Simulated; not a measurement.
# Ab initio melt-quench of Bi3.2O66.1Te30.6 (124 atoms), part 5 of 7

Aim: cool Bi3.2O66.1Te30.6 (124 atoms) from the melt with forces from DFT, and see what structure freezes in.

Kohn-Sham DFT, PBE+D3(BJ), PAW (set soft_2, large core), plane waves.

The cell: 4 Bi, 82 O and 38 Te. Only the Γ point is sampled, in a cell whose shortest periodic width is 13 Å. No spin–orbit coupling is included.

So far, density (g/cm³): step 5 (distances and neighbours late in the run) 5.43; step 8 (structure statistics late in the run) 5.43.

### Step 9. Cell and atoms relaxed

Cell and atoms are freed together, to release stress as well as forces.

Contents of input.yaml:

```yaml
crystal:
  lattice:
    - [12.8858, 0.0, 0.0]
    - [0.0, 12.8858, 0.0]
    - [0.0, 0.0, 12.8858]
  atoms:
    - { symbol: Bi, position: [0.86423, 0.58045, 0.64047] }
    - { symbol: Bi, position: [0.68094, 0.21088, 0.8748] }
    - { symbol: Bi, position: [0.93589, 0.57583, 0.03077] }
    - { symbol: Bi, position: [0.87877, 0.10831, 0.33871] }
    - { symbol: O, position: [0.53909, 0.84206, 0.93044] }
    - { symbol: O, position: [0.4341, 0.46371, 0.06621] }
    - { symbol: O, position: [0.77233, 0.00327, 0.21212] }
    - { symbol: O, position: [0.24409, 0.36167, 0.14391] }
    - { symbol: O, position: [0.29121, 0.28238, 0.33282] }
    - { symbol: O, position: [0.598, 0.94587, 0.75752] }
    - { symbol: O, position: [0.07787, 0.35133, 0.83464] }
    - { symbol: O, position: [0.04953, 0.7011, 0.1721] }
    - { symbol: O, position: [0.08117, 0.58854, 0.94995] }
    - { symbol: O, position: [0.57223, 0.24679, 0.31501] }
    - { symbol: O, position: [0.52223, 0.35626, 0.47613] }
    - { symbol: O, position: [0.04081, 0.04778, 0.11102] }
    - { symbol: O, position: [0.95615, 0.55482, 0.27442] }
    - { symbol: O, position: [0.89656, 0.40988, 0.59544] }
    - { symbol: O, position: [0.4129, 0.49142, 0.71159] }
    - { symbol: O, position: [0.04347, 0.45193, 0.12335] }
    - { symbol: O, position: [0.08401, 0.48236, 0.48608] }
    - { symbol: O, position: [0.37561, 0.73398, 0.89866] }
    - { symbol: O, position: [0.39954, 0.63358, 0.20677] }
    - { symbol: O, position: [0.80481, 0.9495, 0.73234] }
    - { symbol: O, position: [0.17179, 0.8774, 0.19642] }
    - { symbol: O, position: [0.19095, 0.18828, 0.48078] }
    - { symbol: O, position: [0.74129, 0.36012, 0.78933] }
    - { symbol: O, position: [0.94376, 0.52057, 0.7791] }
    - { symbol: O, position: [0.71338, 0.4802, 0.47407] }
    - { symbol: O, position: [0.87518, 0.61654, 0.45876] }
    - { symbol: O, position: [0.72355, 0.29227, 0.02376] }
    - { symbol: O, position: [0.59517, 0.72525, 0.52967] }
    [... 86 atom lines left out ...]
    - { symbol: Te, position: [0.66965, 0.91835, 0.93408] }
    - { symbol: Te, position: [0.71172, 0.8542, 0.6655] }
    - { symbol: Te, position: [0.92705, 0.37563, 0.81167] }
    - { symbol: Te, position: [0.19597, 0.69575, 0.24414] }
    - { symbol: Te, position: [0.2897, 0.42079, 0.70671] }
    - { symbol: Te, position: [0.94835, 0.33417, 0.47695] }
kpoints:
  mp_grid: { grid: [1, 1, 1] }
hamiltonian:
  xc: pbe
  pseudopotentials: { kind: paw, core: large }
  dispersion: d3bj
scf:
  occupations: { method: fermi_dirac, width: 0.05 }
output:
  forces: true
relax:
  f_tol: 0.05
  max_steps: 150
  cell: {}
```

On the command line:

```bash
dft run input.yaml --threads 32 --pin off --max-ram 143360MiB --backend cuda --events-out ev --progress --plain --runs-dir out
```

Numbers of over 12 decimals in the logs are rounded to 6 here.

The log of the run:

```text
[...]
Crystal: 124 atoms, lattice volume = 2139.608 Å³
Basis set: ecut = 420 eV, 41851 PW (Γ), exchange–correlation on 180×180×180 points (8 copies of the dense FFT grid, shifted against one another)
Bands: 514, of which v1, the nominal top of the filled ones, is band 390 counted from 1 (389 counted from 0)
Symmetry: 1 space group operations
[...]
k-points: 1
[...]
SCF iter   1: F=—  HF=-284012.981301 eV  |F-HF|=—  |Δ(HF+E_count)|=         —  Δρ=9.19e-2  dr2=2.54e2  ethr=3.10e-3  ⟨swp⟩=7.0  Hψ=2439  notcnv=0
[...]
SCF iter   2: F=—  HF=-284220.575733 eV  |F-HF|=—  |Δ(HF+E_count)|=    2.08e2  Δρ=2.37e-1  dr2=2.09e3  ethr=3.10e-3  ⟨swp⟩=9.0  Hψ=1799  notcnv=0  defer=104  recentre
[...]
SCF iter  18: F=-283957.001165 eV  HF=-283957.001165 eV  |F-HF|=1.10e-8  |Δ(HF+E_count)|=   3.99e-8  Δρ=1.92e-6  dr2=6.40e-8  ethr=1.28e-11  ⟨swp⟩=4.0  Hψ=1540  notcnv=0
SCF 1 converged in 18 iterations: F = -283957.001165 eV  dr2 = 6.40e-8
[...]
relax step   1: F+E_penalty+E_count = -283957.00116529 eV  Δ(F+E_penalty+E_count) = +0.000e0 eV  max|allowed force component| = 1.892e0 eV/Å  Δτ_max = 0.0000 Å  P = -0.868 GPa  Ω = 2139.608 Å³  (18 SCF iters, dr2 threshold 1.00e-7 eV, accepted)
[... from here on, the SCF cycles and remarks between the steps are left out ...]
relax step   2: F+E_penalty+E_count = -283960.40833146 eV  Δ(F+E_penalty+E_count) = -3.407e0 eV  max|allowed force component| = 9.608e-1 eV/Å  Δτ_max = 0.1948 Å  P = +0.033 GPa  Ω = 2110.873 Å³  energy of the carried Pulay correction = +9.259e-2 eV  (10 SCF iters, dr2 threshold 1.24e-5 eV, accepted)
relax step   6: F+E_penalty+E_count = -283961.96395180 eV  Δ(F+E_penalty+E_count) = -7.785e-2 eV  max|allowed force component| = 2.229e-1 eV/Å  Δτ_max = 0.0739 Å  P = -0.080 GPa  Ω = 2087.151 Å³  energy of the carried Pulay correction = +1.700e-1 eV  (8 SCF iters, dr2 threshold 3.33e-6 eV, accepted)
relax step  10: F+E_penalty+E_count = -283962.13462685 eV  Δ(F+E_penalty+E_count) = -2.830e-2 eV  max|allowed force component| = 1.608e-1 eV/Å  Δτ_max = 0.0854 Å  P = +0.008 GPa  Ω = 2079.871 Å³  energy of the carried Pulay correction = +1.939e-1 eV  (8 SCF iters, dr2 threshold 3.09e-6 eV, accepted)
relax step  14: F+E_penalty+E_count = -283962.18684155 eV  Δ(F+E_penalty+E_count) = -1.368e-2 eV  max|allowed force component| = 7.708e-2 eV/Å  Δτ_max = 0.0479 Å  P = -0.023 GPa  Ω = 2080.701 Å³  energy of the carried Pulay correction = +1.912e-1 eV  (8 SCF iters, dr2 threshold 4.61e-7 eV, accepted)
relax step  18: F+E_penalty+E_count = -283962.23258931 eV  Δ(F+E_penalty+E_count) = -6.388e-3 eV  max|allowed force component| = 4.703e-2 eV/Å  Δτ_max = 0.0281 Å  P = -0.005 GPa  Ω = 2075.595 Å³  energy of the carried Pulay correction = +2.080e-1 eV  (8 SCF iters, dr2 threshold 2.93e-7 eV, accepted)
relax step  22: F+E_penalty+E_count = -283962.17195226 eV  Δ(F+E_penalty+E_count) = +9.768e-4 eV  max|allowed force component| = 8.609e-2 eV/Å  Δτ_max = 0.0341 Å  P = -0.027 GPa  Ω = 2065.955 Å³  energy of the carried Pulay correction = +3.169e-2 eV  (8 SCF iters, dr2 threshold 3.77e-7 eV, accepted)
relax step  24: F+E_penalty+E_count = -283962.14623128 eV  Δ(F+E_penalty+E_count) = +2.929e-2 eV  max|allowed force component| = 2.795e-2 eV/Å  Δτ_max = 0.0000 Å  P = -0.032 GPa  Ω = 2065.716 Å³  stress off target by 7.03e-2 GPa  SCF on the basis re-selected at this cell (its energy is not comparable with the rows above)  (7 SCF iters)
relax step  25: F+E_penalty+E_count = -283962.15683747 eV  Δ(F+E_penalty+E_count) = -1.061e-2 eV  max|allowed force component| = 3.226e-2 eV/Å  Δτ_max = 0.0301 Å  P = -0.005 GPa  Ω = 2063.561 Å³  energy of the carried Pulay correction = +7.360e-3 eV  (11 SCF iters, dr2 threshold 1.23e-8 eV, accepted)
relax step  26: F+E_penalty+E_count = -283962.15314297 eV  Δ(F+E_penalty+E_count) = +3.695e-3 eV  max|allowed force component| = 3.217e-2 eV/Å  Δτ_max = 0.0000 Å  P = -0.007 GPa  Ω = 2063.561 Å³  stress off target by 2.37e-2 GPa  SCF on the basis re-selected at this cell (its energy is not comparable with the rows above)  (5 SCF iters)
[...]
SCF converged after 5 iterations
Free energy (F): -283962.153143 eV
[...]
Internal energy: -283962.153142 eV  (E = F + TS)
E sigma→0 (E₀):  -283962.153143 eV
Entropy (-TS):   -0.000001 eV (-0.000 meV/atom)
Fermi energy:    6.872687 eV
[...]
--- Forces (eV/Å), atoms counted from 1 ---
[... 124 lines of forces left out ...]
  max |Σ_I F_I| component: 4.62e-5 eV/Å
--- Stress (GPa, compression-positive) ---
       -0.013655      -0.009708      -0.001551
       -0.009708      -0.001613      -0.014136
       -0.001551      -0.014136      -0.004374
  P = ⅓ Tr σ = -0.0065 GPa (-0.065 kbar)
--- Band table (eV) ---
[... left out ...]
--- Relaxed structure (23 steps of the walk, 23 accepted, 3 SCFs on fresh bases) ---
  F+E_penalty+E_count = -283962.15314297 eV   max|allowed force component| = 3.217e-2 eV/Å   (the final SCF, on the basis selected at the relaxed cell)
  cell:  # Å, volume = 2063.5612 Å³
    - [12.626327, -0.120537, -0.061621]
    - [-0.120537, 12.805099, -0.463299]
    - [-0.061621, -0.463299, 12.781390]
  atoms:
[... 124 atom lines left out ...]
```

It took 23 s on 1 × NVIDIA GB200 with 32 threads of Arm Neoverse V2, shared host; peak memory 1.6 GiB.

That memory is the host's.

The program notes that the band table was not solved further than the SCF left it.

The steps of the relaxation (22 of 26):

```
step  energy less that of the first step (eV)  largest force component (eV/Å)  pressure (GPa)  volume (Å³)
   1                                   0.0000                          1.8916           -0.87      2139.61
   2                                  -3.4072                          0.9608            0.03      2110.87
   3                                  -4.2618                          0.8211            0.03      2106.89
   5                                  -4.8849                          0.2307           -0.01      2087.94
   6                                  -4.9628                          0.2229           -0.08      2087.15
   7                                  -5.0250                          0.2654           -0.06      2083.39
   8                                  -5.0692                          0.2770           -0.06      2082.49
   9                                  -5.1052                          0.2222           -0.05      2081.56
  11                                  -5.1481                          0.1143            0.02      2080.49
  12                                  -5.1594                          0.1145            0.00      2081.26
  13                                  -5.1720                          0.0859           -0.02      2081.50
  14                                  -5.1857                          0.0771           -0.02      2080.70
  15                                  -5.2011                          0.0580           -0.01      2079.18
  16                                  -5.2133                          0.0558            0.00      2077.85
  18                                  -5.2314                          0.0470            0.00      2075.60
  19                                  -5.1180                          0.0467           -0.10      2075.60
  20                                  -5.1605                          0.0771            0.06      2066.46
  21                                  -5.1718                          0.0777            0.04      2064.65
  22                                  -5.1708                          0.0861           -0.03      2065.95
 24*                                  -5.1451                          0.0280           -0.03      2065.72
  25                                  -5.1557                          0.0323            0.00      2063.56
 26*                                  -5.1520                          0.0322           -0.01      2063.56
```

Relaxation steps marked * repeat the geometry before them on a plane-wave basis chosen anew for their cell, so energy and pressure can jump there. Other such steps can lie between the rows shown. The log counts 3 steps on a newly chosen plane-wave basis, not all of them marked here; energy and pressure can jump at such steps.

```
     cell as run  before   after  change
           a (Å)  12.886  12.627  -2.0 %
           b (Å)  12.886  12.814  -0.6 %
           c (Å)  12.886  12.790  -0.7 %
           α (°)   90.00   94.15  +4.6 %
           β (°)   90.00   90.54  +0.6 %
           γ (°)   90.00   91.08  +1.2 %
volume (Å³/atom)   17.25   16.64  -3.6 %
```

The atoms that moved most (Å, as changes of fractional coordinates times the final cell):

```
 atom      dx      dy      dz  length
  O19  -0.110   0.810  -0.348   0.888
  O26  -0.084   0.755   0.070   0.763
  O32  -0.315  -0.484   0.485   0.754
  O36  -0.163  -0.670  -0.145   0.705
  O64  -0.125  -0.392   0.517   0.661
  O13   0.130  -0.623   0.099   0.644
Te101  -0.487   0.135   0.267   0.572
   O5  -0.343   0.437   0.102   0.565
```

The relaxation changed the energy by -41.5 meV/atom, and atoms moved by 0.34 Å r.m.s., 0.89 Å at most.

### Step 10. Distances and neighbours after relaxation

Density 5.63 g/cm³, 16.64 Å³ an atom.

Pair distribution functions g(r), in bins of 0.2 Å:

```
r (Å)  total   O-O  O-Te  O-Bi  Te-Te  Te-Bi  Bi-Bi
 1.40   0.05  0.12  0.00  0.00   0.00   0.00   0.00
 1.60   0.00  0.00  0.00  0.00   0.00   0.00   0.00
 1.80   0.77  0.00  1.89  0.00   0.00   0.00   0.00
 2.00   2.11  0.00  5.21  0.00   0.00   0.00   0.00
 2.20   0.89  0.00  1.72  4.46   0.00   0.00   0.00
 2.40   0.45  0.08  0.74  2.67   0.00   0.00   0.00
 2.60   0.74  1.19  0.35  1.85   0.00   0.00   0.00
 2.80   1.92  3.45  0.81  1.90   0.00   0.00   0.00
 3.00   1.06  1.88  0.53  0.26   0.12   0.00   0.00
 3.20   0.87  1.17  0.69  0.99   0.34   0.51   0.00
 3.40   0.66  0.69  0.59  0.43   0.99   0.46   0.00
 3.60   0.85  0.59  0.61  0.40   2.82   3.33   0.00
 3.80   0.86  0.51  0.84  0.71   2.05   3.79   0.00
 4.00   0.87  0.58  1.05  0.77   1.21   2.40   0.00
 4.20   1.04  0.92  0.93  1.15   1.74   2.45   0.00
 4.40   1.16  1.06  1.31  1.02   0.94   1.12   0.00
 4.60   1.09  1.13  1.10  0.60   1.24   0.50   0.00
 4.80   1.11  1.00  1.27  1.42   0.93   0.70   0.00
 5.00   1.14  1.27  1.08  1.69   0.68   0.22   0.00
 5.20   0.96  1.15  0.83  1.02   0.71   0.21   3.90
 5.40   0.96  1.12  0.87  1.30   0.59   0.55   0.00
 5.60   1.06  1.02  1.16  0.73   1.06   0.68   0.00
 5.80   1.01  1.09  1.03  0.97   0.68   0.64   2.98
 6.00   0.95  0.81  1.10  1.05   0.88   1.20   2.83
 6.20   1.00  0.77  1.21  0.91   1.01   1.69   0.00
```

[end of part 5 of 7]

[Logs are printed without paths, hosts, clocks, repeated set-up lines and the standing remarks that a program may print on its own settings, such as how far it seeks lower states.]

[Hosts, paths, dates, database ids (printed as entryN), source tags and the programs' standing remarks are cut or masked in the printed files.]
